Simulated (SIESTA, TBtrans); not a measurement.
**Transport through 9 atomic layers of CdS(001), S-terminated, between Au(100) leads (relaxed at zero bias, lead layers held)**

Aim: how much does the transmission of 9 atomic layers of CdS(001), S-terminated, between Au(100) leads (relaxed at zero bias, lead layers held) hang on the level of theory, and what does each level cost? The current runs along the third cell vector; the first and last atoms are layers of the leads.

Main program and level: SIESTA 5.4.2 and TBtrans 5.4.2; PBE, numerical atomic orbitals (DZP), PseudoDojo norm-conserving files converted to PSML; other levels are named step by step, in the first sound run; inputs show where later runs differ.

**1. The starting structure**

The cell holds 35 atoms: 26 Au, 5 S and 4 Cd. Its edges and angles: a = 4.170 Å, b = 4.170 Å, c = 39.699 Å, α = 90.0°, β = 90.0°, γ = 90.0°. Regions: left electrode layer, 8 atoms (8 Au); scattering region, 19 atoms (10 Au, 5 S and 4 Cd); right electrode layer, 8 atoms (8 Au). The structure's axis is c.

**2. Relaxation with the leads held**

The cell was put together by a script, and a conductance hangs on how the channel binds, so the channel relaxes first, in a cell of fixed length. The input lists the atoms that are held; the electrode layers are among them, since they must match the electrode run.

Contents of RELAX.fdf:

```
SystemLabel RELAX
NumberOfAtoms 35
NumberOfSpecies 3
%block ChemicalSpeciesLabel
  1 79 Au
  2 16 S
  3 48 Cd
%endblock ChemicalSpeciesLabel
LatticeConstant 1.0 Ang
%block LatticeVectors
  4.170000 0.000000 0.000000
  0.000000 4.170000 0.000000
  0.000000 0.000000 39.699320
%endblock LatticeVectors
AtomicCoordinatesFormat Ang
%block AtomicCoordinatesAndAtomicSpecies
  0.000000 0.000000 1.042500 1
  2.085000 2.085000 1.042500 1
  2.085000 0.000000 3.127500 1
  0.000000 2.085000 3.127500 1
  0.000000 0.000000 5.212500 1
  2.085000 2.085000 5.212500 1
  2.085000 0.000000 7.297500 1
  0.000000 2.085000 7.297500 1
  0.000000 0.000000 9.382500 1
  2.085000 2.085000 9.382500 1
  2.085000 0.000000 11.467500 1
  0.000000 2.085000 11.467500 1
  0.000000 0.000000 12.828704 2
  2.085000 0.000000 14.323318 3
  2.085000 2.085000 15.817932 2
  0.000000 2.085000 17.312546 3
  0.000000 0.000000 18.807160 2
  2.085000 0.000000 20.301774 3
  2.085000 2.085000 21.796388 2
  0.000000 2.085000 23.291002 3
  0.000000 0.000000 24.785617 2
  2.085000 0.000000 26.146820 1
  0.000000 2.085000 26.146820 1
  0.000000 0.000000 28.231820 1
  2.085000 2.085000 28.231820 1
  2.085000 0.000000 30.316820 1
  0.000000 2.085000 30.316820 1
  0.000000 0.000000 32.401820 1
  2.085000 2.085000 32.401820 1
  2.085000 0.000000 34.486820 1
  0.000000 2.085000 34.486820 1
  0.000000 0.000000 36.571820 1
  2.085000 2.085000 36.571820 1
  2.085000 0.000000 38.656820 1
  0.000000 2.085000 38.656820 1
%endblock AtomicCoordinatesAndAtomicSpecies
XC.Functional GGA
XC.Authors PBE
PAO.BasisSize DZP
PAO.EnergyShift 0.01 Ry
PAO.SplitNorm 0.15
Mesh.Cutoff 200 Ry
ElectronicTemperature 1200 K
Spin non-polarized
MaxSCFIterations 100
SCF.MustConverge false
SCF.DM.Tolerance 0.001
SCF.H.Tolerance 0.01 eV
SCF.Mixer.Method Pulay
SCF.Mixer.Weight 0.1
SCF.Mixer.History 8
WriteMullikenPop 1
%block kgrid.MonkhorstPack
  3 0 0 0.0
  0 3 0 0.0
  0 0 1 0.0
%endblock kgrid.MonkhorstPack
MD.TypeOfRun Broyden
MD.Steps 14
MD.MaxForceTol 0.1 eV/Ang
MD.MaxDispl 0.15 Ang
Geometry.Must.Converge false
WriteForces true
WriteMDXmol true
%block Geometry.Constraints
  atom [1 -- 8]
  atom [28 -- 35]
%endblock Geometry.Constraints
```

The run is started by

```
$ OMP_NUM_THREADS=1 mpirun -n 4 siesta RELAX.fdf > relax.out
```

What it wrote:

```text
[set-up: chosen lines alone; mixer, timer, moment and ruler lines and repeats of a warning are left out throughout]
                           *  WELCOME TO SIESTA  *
reinit: Reading from file RELAX.fdf
reinit: System Label: RELAX
Semicore shell(s) with  8 electrons included in the valence for Au
Semicore shell(s) with  8 electrons included in the valence for Cd
%block PAO.Basis                 # Define Basis set
# WARNING: This information might be incomplete!
Au                    5                    # Species label, number of l-shells
 n=5   0   1                         # n, l, Nzeta
   2.437
   1.000
 n=6   0   2                         # n, l, Nzeta
   6.130      4.444
   1.000      1.000
 n=5   1   1                         # n, l, Nzeta
   2.867
   1.000
 n=6   1   1                         # n, l, Nzeta
   6.130
   1.000
 n=5   2   2                         # n, l, Nzeta
   4.668      3.122
   1.000      1.000
S                     2                    # Species label, number of l-shells
 n=3   0   2                         # n, l, Nzeta
   4.449      3.085
   1.000      1.000
 n=3   1   2 P   1                   # n, l, Nzeta, Polarization, NzetaPol
   5.501      3.851
   1.000      1.000
Cd                    5                    # Species label, number of l-shells
 n=4   0   1                         # n, l, Nzeta
   2.393
   1.000
 n=5   0   2                         # n, l, Nzeta
   6.588      4.810
   1.000      1.000
 n=4   1   1                         # n, l, Nzeta
   2.689
   1.000
 n=5   1   1                         # n, l, Nzeta
   6.588
   1.000
 n=4   2   2                         # n, l, Nzeta
   3.960      2.575
   1.000      1.000
%endblock PAO.Basis
siesta: System type = bulk
initatomlists: Number of atoms, orbitals, and projectors:     35   635   812
redata: Spin configuration                          = none
redata: Mesh Cutoff                                 =   200.0000 Ry
redata: Max. number of SCF Iter                     =      100
Total number of electrons:   604.000000
siesta: k-grid: Number of k-points = 5
  [ 1 -- 8 ]
  [ 28 -- 35 ]
                        Begin Broyden opt. move =      0
Attempting to read DM from file... Failed...
InitMesh: MESH = 36 x 36 x 360 = 466560
InitMesh: Mesh cutoff (required, used) =   200.000   205.985 Ry
[...]
iscf     Eharris(eV)        E_KS(eV)     FreeEng(eV)     dDmax    Ef(eV) dHmax(eV)
   scf:    1  -123635.776270  -124800.835822  -124801.326020  1.813179  0.392279152.835366
   scf:    2   221979.739028   -13927.383332   -13928.094325 20.111266  1.874899**********
   scf:    3  -117790.903404  -125114.820893  -125115.241842 20.431467 -0.579329119.730623
   scf:    4  -125313.021496  -125327.047168  -125327.606342  0.430700 -0.445771 26.655936
   scf:    5  -125382.774993  -125374.297450  -125374.836600  0.445874 -1.008846 17.681773
   scf:    6  -125403.960396  -125392.412187  -125392.918283  0.261318 -1.451093  7.519510
   scf:    7  -125392.094494  -125393.103118  -125393.602368  0.069183 -1.509352  8.906391
   scf:    8  -125396.840712  -125395.895545  -125396.385457  0.090058 -1.600729  3.299582
   scf:    9  -125396.922227  -125396.804658  -125397.287491  0.091241 -1.759382  0.929688
   scf:   10  -125396.911830  -125396.881384  -125397.366885  0.020921 -1.754168  0.772104
   scf:   11  -125396.885138  -125396.890554  -125397.375132  0.008391 -1.764955  0.545305
   scf:   12  -125396.907926  -125396.902279  -125397.387655  0.006752 -1.777533  0.571209
[... 78 or more further cycles, with the geometry moves between them ...]
   scf:    1  -125393.072235  -125396.478340  -125396.954228  0.040610 -2.012154  8.636702
   scf:    2   -50547.028360  -100499.609091  -100500.488085 14.369388 -0.626309**********
   scf:    3  -125652.266340  -125381.402949  -125381.846205 14.224749 -2.005869 28.158804
   scf:    4  -125394.863789  -125396.575851  -125397.039528  0.129913 -1.986226  7.874032
   scf:    5  -125397.996870  -125398.033357  -125398.502874  0.056994 -2.003517  1.787203
   scf:    6  -125398.042185  -125398.076160  -125398.547591  0.021446 -2.003781  0.501010
   scf:    7  -125398.077575  -125398.085678  -125398.558223  0.008041 -2.000554  0.372464
   scf:    8  -125398.083254  -125398.086330  -125398.558667  0.003759 -1.998297  0.367570
   scf:    9  -125398.090255  -125398.088788  -125398.561121  0.001966 -1.996108  0.201111
   scf:   10  -125398.089961  -125398.089528  -125398.561955  0.001269 -1.994656  0.095028
   scf:   11  -125398.089686  -125398.089708  -125398.562181  0.001068 -1.993473  0.006401
   scf:   12  -125398.089728  -125398.089719  -125398.562189  0.000216 -1.993407  0.003437
SCF Convergence by DM+H criterion
max |DM_out - DM_in|         :     0.0002155663
max |H_out - H_in|      (eV) :     0.0034370990
SCF cycle converged after 12 iterations
[...]
siesta: E_KS(eV) =          -125398.0897
[...]
Max    0.084305    constrained
[...]
outcoor: Relaxed atomic coordinates (Ang):
[...]
siesta: Final energy (eV):
siesta:  Band Struct. =  -19661.838311
siesta:       Kinetic =   37300.986220
siesta:       Hartree =  146419.490559
siesta:         Edftu =       0.000000
siesta:       Eso     =       0.000000
siesta:    Ext. field =       0.000000
siesta:         Exch. =  -20239.737503
siesta:         Corr. =   -1253.310336
siesta:     Bulk bias =       0.000000
siesta:   Exch.-corr. =  -21493.047840
siesta:  Ion-electron = -333868.309472
siesta:       Ion-ion =   46242.790815
siesta:       Ekinion =       0.000000
siesta: D3 dispersion =       0.000000
siesta:         Total = -125398.089719
siesta:         Fermi =      -1.993407
[...]
WARNING: BASIS_ENTHALPY and BASIS_HARRIS_ENTHALPY files are deprecated. They will be removed in future releases.
[...]
Job completed
Job completed
```

It took 7.3 min on 4 MPI ranks of Arm Neoverse N1, shared host; peak memory 0.98 GiB.

The steps of the relaxation:

```csv
step,energy less that of the first step (eV)
1,0.0000
2,-0.3405
3,-0.9922
4,-0.9988
5,-1.1098
6,-1.1485
7,-1.1598
```

The atoms that moved most (Å):

```csv
atom,dx,dy,dz,length
Au11,0.000,0.000,-0.259,0.259
Au23,0.000,0.000,0.258,0.258
S21,0.000,0.000,-0.239,0.239
S13,0.000,0.000,0.236,0.236
Cd20,0.000,0.000,-0.187,0.187
Cd14,0.000,0.000,0.186,0.186
S15,0.000,0.000,0.112,0.112
Au25,0.000,0.000,0.112,0.112
```

The relaxed structure:

```xyz
35
Lattice="4.1700 0.0000 0.0000 0.0000 4.1700 0.0000 0.0000 0.0000 39.6993" Properties=species:S:1:pos:R:3 pbc="T T T"
Au    0.0000    0.0000    1.0425
Au    2.0850    2.0850    1.0425
Au    2.0850    0.0000    3.1275
Au    0.0000    2.0850    3.1275
Au    0.0000    0.0000    5.2125
Au    2.0850    2.0850    5.2125
Au    2.0850    0.0000    7.2975
Au    0.0000    2.0850    7.2975
Au    0.0000    0.0000    9.2899
Au    2.0850    2.0850    9.2857
Au    2.0850    0.0000   11.2088
Au    0.0000    2.0850   11.4162
S     0.0000    0.0000   13.0652
Cd    2.0850    0.0000   14.5094
S     2.0850    2.0850   15.9299
Cd    0.0000    2.0850   17.3657
S     0.0000    0.0000   18.8082
Cd    2.0850    0.0000   20.2503
S     2.0850    2.0850   21.6853
Cd    0.0000    2.0850   23.1037
S     0.0000    0.0000   24.5463
Au    2.0850    0.0000   26.1981
Au    0.0000    2.0850   26.4051
Au    0.0000    0.0000   28.3410
Au    2.0850    2.0850   28.3437
Au    2.0850    0.0000   30.3718
Au    0.0000    2.0850   30.3707
Au    0.0000    0.0000   32.4018
Au    2.0850    2.0850   32.4018
Au    2.0850    0.0000   34.4868
Au    0.0000    2.0850   34.4868
Au    0.0000    0.0000   36.5718
Au    2.0850    2.0850   36.5718
Au    2.0850    0.0000   38.6568
Au    0.0000    2.0850   38.6568
```

Numbers from this step:

* free energy: -125398.5622 eV
* Fermi energy: -1.993 eV
* orbitals: 635
* largest force component on a free atom: 0.08431 eV/Å
* geometry steps: 8

The path lists 7 of the run's 8 geometries; the energy of the last one is missing from the table. From the first geometry to the last the energy changes by -1.17 eV.

**3. Bulk run of the lead**

This step: PBE, numerical atomic orbitals (DZP), PseudoDojo norm-conserving files converted to PSML; periodic bulk run (SIESTA 5.4.2).

System of this step: principal layer of the lead. The cell holds 8 atoms: 8 Au. Its edges and angles: a = 4.170 Å, b = 4.170 Å, c = 8.340 Å, α = 90.0°, β = 90.0°, γ = 90.0°. The structure's axis is c.

First the electrode alone: a periodic run of one principal layer, saved for the self-energies. Its Fermi level is the reference for all that follows.

Contents of ELEC.fdf:

```
SystemLabel ELEC
NumberOfAtoms 8
NumberOfSpecies 3
%block ChemicalSpeciesLabel
  1 79 Au
  2 16 S
  3 48 Cd
%endblock ChemicalSpeciesLabel
LatticeConstant 1.0 Ang
%block LatticeVectors
  4.170000 0.000000 0.000000
  0.000000 4.170000 0.000000
  0.000000 0.000000 8.340000
%endblock LatticeVectors
AtomicCoordinatesFormat Ang
%block AtomicCoordinatesAndAtomicSpecies
  0.000000 0.000000 1.042500 1
  2.085000 2.085000 1.042500 1
  2.085000 0.000000 3.127500 1
  0.000000 2.085000 3.127500 1
  0.000000 0.000000 5.212500 1
  2.085000 2.085000 5.212500 1
  2.085000 0.000000 7.297500 1
  0.000000 2.085000 7.297500 1
%endblock AtomicCoordinatesAndAtomicSpecies
XC.Functional GGA
XC.Authors PBE
PAO.BasisSize DZP
PAO.EnergyShift 0.01 Ry
PAO.SplitNorm 0.15
Mesh.Cutoff 300 Ry
ElectronicTemperature 300 K
Spin non-polarized
MaxSCFIterations 200
SCF.MustConverge true
SCF.DM.Tolerance 0.0001
SCF.H.Tolerance 0.001 eV
SCF.Mixer.Method Pulay
SCF.Mixer.Weight 0.05
SCF.Mixer.History 10
WriteMullikenPop 1
%block kgrid.MonkhorstPack
  6 0 0 0.0
  0 6 0 0.0
  0 0 12 0.0
%endblock kgrid.MonkhorstPack
Diag.ParallelOverK true
TS.HS.Save true
TS.DE.Save true
```

The run is started by

```
$ OMP_NUM_THREADS=1 mpirun -n 4 siesta ELEC.fdf > periodic.lead.out
```

What it wrote:

```text
[set-up: chosen lines alone; mixer, timer, moment and ruler lines and repeats of a warning are left out throughout]
                           *  WELCOME TO SIESTA  *
reinit: Reading from file ELEC.fdf
reinit: System Label: ELEC
Semicore shell(s) with  8 electrons included in the valence for Au
Semicore shell(s) with  8 electrons included in the valence for Cd
%block PAO.Basis                 # Define Basis set
# WARNING: This information might be incomplete!
Au                    5                    # Species label, number of l-shells
 n=5   0   1                         # n, l, Nzeta
   2.437
   1.000
 n=6   0   2                         # n, l, Nzeta
   6.130      4.444
   1.000      1.000
 n=5   1   1                         # n, l, Nzeta
   2.867
   1.000
 n=6   1   1                         # n, l, Nzeta
   6.130
   1.000
 n=5   2   2                         # n, l, Nzeta
   4.668      3.122
   1.000      1.000
S                     2                    # Species label, number of l-shells
 n=3   0   2                         # n, l, Nzeta
   4.449      3.085
   1.000      1.000
 n=3   1   2 P   1                   # n, l, Nzeta, Polarization, NzetaPol
   5.501      3.851
   1.000      1.000
Cd                    5                    # Species label, number of l-shells
 n=4   0   1                         # n, l, Nzeta
   2.393
   1.000
 n=5   0   2                         # n, l, Nzeta
   6.588      4.810
   1.000      1.000
 n=4   1   1                         # n, l, Nzeta
   2.689
   1.000
 n=5   1   1                         # n, l, Nzeta
   6.588
   1.000
 n=4   2   2                         # n, l, Nzeta
   3.960      2.575
   1.000      1.000
%endblock PAO.Basis
siesta: System type = bulk
initatomlists: Number of atoms, orbitals, and projectors:      8   152   200
redata: Spin configuration                          = none
redata: Mesh Cutoff                                 =   300.0000 Ry
redata: Max. number of SCF Iter                     =      200
Total number of electrons:   152.000000
siesta: k-grid: Number of k-points = 240
Attempting to read DM from file... Failed...
InitMesh: MESH = 48 x 48 x 90 = 207360
InitMesh: Mesh cutoff (required, used) =   300.000   321.851 Ry
[...]
iscf     Eharris(eV)        E_KS(eV)     FreeEng(eV)     dDmax    Ef(eV) dHmax(eV)
   scf:    1   -32185.910798   -32225.055074   -32225.065596  1.796731  0.693016 11.990292
   scf:    2   -32236.641173   -32230.953244   -32230.963551  0.103014  0.419524 10.613905
   scf:    3   -32260.927681   -32251.847213   -32251.854933  0.662901 -1.443272  0.136670
   scf:    4   -32251.781225   -32251.820534   -32251.828362  0.018868 -1.514937  0.263518
   scf:    5   -32251.868657   -32251.850413   -32251.858054  0.016492 -1.559256  0.049754
   scf:    6   -32251.846700   -32251.849534   -32251.857133  0.007368 -1.545263  0.079564
   scf:    7   -32251.851424   -32251.850924   -32251.858540  0.005021 -1.556453  0.006072
mix: Pulay -- inversion failed, > SVD [rank/size] 4 / 6
   scf:    8   -32251.850933   -32251.850933   -32251.858547  0.000454 -1.555685  0.001430
   scf:    9   -32251.850932   -32251.850932   -32251.858547  0.000003 -1.555665  0.001424
   scf:   10   -32251.850933   -32251.850932   -32251.858547  0.000007 -1.555657  0.001343
   scf:   11   -32251.850932   -32251.850932   -32251.858547  0.000006 -1.555649  0.001265
   scf:   12   -32251.850932   -32251.850932   -32251.858548  0.000097 -1.555519  0.000104
SCF Convergence by DM+H criterion
max |DM_out - DM_in|         :     0.0000974670
max |H_out - H_in|      (eV) :     0.0001039715
SCF cycle converged after 12 iterations
[...]
siesta: E_KS(eV) =           -32251.8509
[...]
Max    0.027535    constrained
[...]
siesta: Final energy (eV):
siesta:  Band Struct. =   -5007.516818
siesta:       Kinetic =    9241.665178
siesta:       Hartree =    5919.500859
siesta:         Edftu =       0.000000
siesta:       Eso     =       0.000000
siesta:    Ext. field =       0.000000
siesta:         Exch. =   -5336.336898
siesta:         Corr. =    -329.981047
siesta:     Bulk bias =       0.000000
siesta:   Exch.-corr. =   -5666.317945
siesta:  Ion-electron =  -22022.385210
siesta:       Ion-ion =  -19724.313815
siesta:       Ekinion =       0.000000
siesta: D3 dispersion =       0.000000
siesta:         Total =  -32251.850932
siesta:         Fermi =      -1.555519
[...]
WARNING: BASIS_ENTHALPY and BASIS_HARRIS_ENTHALPY files are deprecated. They will be removed in future releases.
[...]
Mulliken Atomic Populations:
Atom #   charge [q] valence [e]  Species
     1     0.000000   19.000000  Au
     2     0.000000   19.000000  Au
     3    -0.000000   19.000000  Au
     4     0.000000   19.000000  Au
     5    -0.000000   19.000000  Au
     6     0.000000   19.000000  Au
     7    -0.000000   19.000000  Au
     8    -0.000000   19.000000  Au
--------------------
 Total    -0.000000
[...]
Job completed
Job completed
```

Run time: 34 s. Hardware: 4 MPI ranks; peak memory 0.78 GiB.

Numbers from this step:

* free energy: -32251.8585 eV
* Fermi energy: -1.556 eV
* orbitals: 152
* largest coupling past the next principal layer: 0 eV

SIESTA lists orbital radii in bohr. The longest on the lead's atoms, 6.13 bohr, is 3.24 Å, so two such orbitals overlap up to 6.49 Å; the nearest atoms of layers two apart are 10.63 Å apart. The projectors of the pseudopotentials let the Hamiltonian reach a little farther than the overlap.

A principal layer may touch only the next one. The stored Hamiltonian has no element past the next layer.

[end of part 1 of 3]

[Logs are printed without paths, hosts, clocks, repeated set-up lines and the standing remarks that a program may print on its own settings, such as how far it seeks lower states.]

[Hosts, paths, dates, database ids (printed as entryN), source tags and the programs' standing remarks are cut or masked in the printed files.]

[The hand estimate by Mott's formula is printed only where it lies within 25 % of the full integral.]
